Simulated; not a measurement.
Computed results, one entry a study.

```xyz
5
Lattice="3.509 0.000 0.000 -1.755 3.039 0.000 0.000 0.000 32.600" Properties=species:S:1:pos:R:3 subject="Phonon-limited resistivity of Y2NO2 MXene sheet" method="DFT PBEsol, scalar-relativistic, plane waves, PAW" program="unnamed code" settings_of_one_run="cutoff 420 eV, 6×6×1 k-mesh, Methfessel-Paxton occupations, smearing width 0.2 eV, 8×8×1 scattering mesh, electron occupations off, 2×2×1 q-mesh" cost="7 runs, 12 min in all on 4 threads of Arm Neoverse V1, shared host (the runs of this entry)" notes="This run has no spin polarisation although its electron count is odd. Values taken over the cell’s volume include its vacuum. The program’s warnings: symmetry narrowed by fft grid. The resistivity is not converged: the component that moves most changes by 47 % between the two finest meshes at 300 K. The structure is a hand-built model. A finer rung stopped at an imaginary mode of its scattering step, so the stability of the lattice, and with it these numbers, is not settled. In the run quoted no mode is imaginary at the wavevectors of the 2×2×1 mesh; another run of the session found or stopped at an imaginary mode. Only scattering by harmonic phonons counts; impurities, grain boundaries and thermal expansion are left out. The structure was built by hand as an ordered model, and its stability against other phases was not tested." run="PBEsol, q 2×2×1, k 6×6×1, scattering 8×8×1" coupling_constant_lambda="0.270" log_mean_phonon_energy_omega_log="27.1 meV" states_at_the_fermi_level="1.92 states/eV/spin/cell" sheet_resistance_at_300_k="682 Ω per square" change_between_its_two_finest_scattering_meshes="λ 16 %, resistivity at 300 K 47 %" time_of_that_run="2 min"
O     0.000    0.000    6.433
Y     0.000    2.026    7.191
N     1.755    1.013    8.700
Y     0.000    0.000   10.209
O     0.000    2.026   10.967
```

[Logs are printed without paths, hosts, clocks, repeated set-up lines and the standing remarks that a program may print on its own settings, such as how far it seeks lower states.]

[Hosts, paths, dates, database ids (printed as entryN), source tags and the programs' standing remarks are cut or masked in the printed files.]
